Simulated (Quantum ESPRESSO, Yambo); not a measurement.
CF (chair-type functionalised monolayer), treated twice.

The cell holds 4 atoms: 2 C and 2 F. Its edges and angles: a = 2.607 Å, b = 2.607 Å, c = 15.000 Å, α = 90.0°, β = 90.0°, γ = 120.0°. Vacuum lies along c.

```xyz
4
Lattice="2.6065 0.0000 0.0000 -1.3033 2.2573 0.0000 0.0000 0.0000 15.0000" Properties=species:S:1:pos:R:3
C     0.0000    1.5049    7.7458
C     1.3033    0.7524    7.2542
F     0.0000    1.5049    9.1177
F     1.3033    0.7524    5.8823
```

The structure was relaxed with PBE. The runs that relaxed it are not among those shown.

The first (Yambo, G0W0 on PBE, norm-conserving files, 9×9×1 mesh, 71 bands, screening to 142.9 eV, Godby-Needs plasmon pole) moved the gap on the mesh from 3.20 eV to 6.92 eV.

**Question.** What gap does the second give (Yambo, evGW0 on PBE, norm-conserving files, 9×9×1 mesh, 71 bands, screening to 142.9 eV, Godby-Needs plasmon pole, carried to self-consistency)?

7.36 eV, that is +0.44 eV from the first. Updating the levels in G widens the gap a little.

Wall times in the study that this comes from, which may hold more runs than are used here (PBE, CF, 4 atoms, cutoff 74 Ry), all on 8 MPI ranks of Arm Neoverse V1, shared host:

| program | run | k-mesh | bands | screening cutoff | frequencies | wall time |
| --- | --- | --- | --- | --- | --- | --- |
| Quantum ESPRESSO's pw.x | SCF | 15×15×1 | – | – | – | 8.4 s |
| Quantum ESPRESSO's pw.x | states at fixed density | 9×9×1 | 71 | – | – | 6.3 s |

Each time is that of one step. Some steps read the files of earlier runs, which need not all be listed here.

[Paths, hosts, dates, memory and timing lines, banners, echoed tables and standing remarks are left out of the program output.]

[Logs are printed without paths, hosts, clocks, repeated set-up lines and the standing remarks that a program may print on its own settings, such as how far it seeks lower states.]

[Runs of the session that timed out or met a known fault of the program may be left out.]

[Hosts, paths, dates, database ids (printed as entryN), source tags and the programs' standing remarks are cut or masked in the printed files.]

[This study's Quantum ESPRESSO runs used version 7.5.]
